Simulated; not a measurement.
# Calculated records

## Honeycomb SbBi bilayer (AB) in a perpendicular field

The cell holds 4 atoms: 2 Bi and 2 Sb. Its edges and angles: a = 4.292 Å, b = 4.292 Å, c = 23.875 Å, α = 90.0°, β = 90.0°, γ = 120.0°. Regions: layer 1: honeycomb SbBi, 2 atoms (1 Bi and 1 Sb); layer 2: honeycomb SbBi, 2 atoms (1 Bi and 1 Sb). Vacuum lies along c.

```xyz
4
Lattice="4.2925 0.0000 0.0000 -2.1462 3.7174 0.0000 0.0000 0.0000 23.8754" Properties=species:S:1:pos:R:3
Bi    2.1462    1.2391    9.0000
Sb    0.0000    2.4783   10.6187
Bi    0.0000    0.0000   13.2597
Sb    2.1462    1.2391   14.8754
```

* method: plane-wave DFT, r2SCAN-D4, built-in PAW (and 2 further levels or steps)
* program: unnamed code
* settings of one run: cutoff 500 eV, 12×12×1 k-mesh, smearing width 0.02585 eV, 2 layers, stack honeycomb SbBi bilayer (AB), PAW set soft 2
* cost: 11 runs, 8 min in all on 8 threads of Intel Xeon Platinum 8259CL at 2.50GHz (Skylake/Cascade Lake), shared host (the runs of this entry)
* notes: The program’s warnings: xc potential rough in thin density. Semilocal functionals give gaps that are too small, and excitons are not included. Spin-orbit coupling is left out, which matters for the bands of elements this heavy.
* gap without field: 0.152 eV
* ionisation energy, upper face: 4.60 eV
* electron affinity, upper face: 4.45 eV
* step between the vacuum levels: 0.963 eV
* equivalent conductor thickness, atoms held: 8.69 Å
* equivalent conductor thickness, atoms relaxed: 8.70 Å

The induced dipole equals that of a perfect conductor 8.69 Å thick, while the outer atoms lie 5.88 Å apart; an out-of-plane ε follows only once a thickness t is chosen, by 1 − 1/ε = 8.69 Å / t. The two faces differ: the vacuum level above lies 0.96 eV higher than the one below.

[Logs are printed without paths, hosts, clocks, repeated set-up lines and the standing remarks that a program may print on its own settings, such as how far it seeks lower states.]

[Hosts, paths, dates, database ids (printed as entryN), source tags and the programs' standing remarks are cut or masked in the printed files.]

[Maps of the electrostatic potential energy from the program leave out the sawtooth potential of an applied field or a dipole correction, so their vacuum need not be flat; planar profiles and work functions include it.]
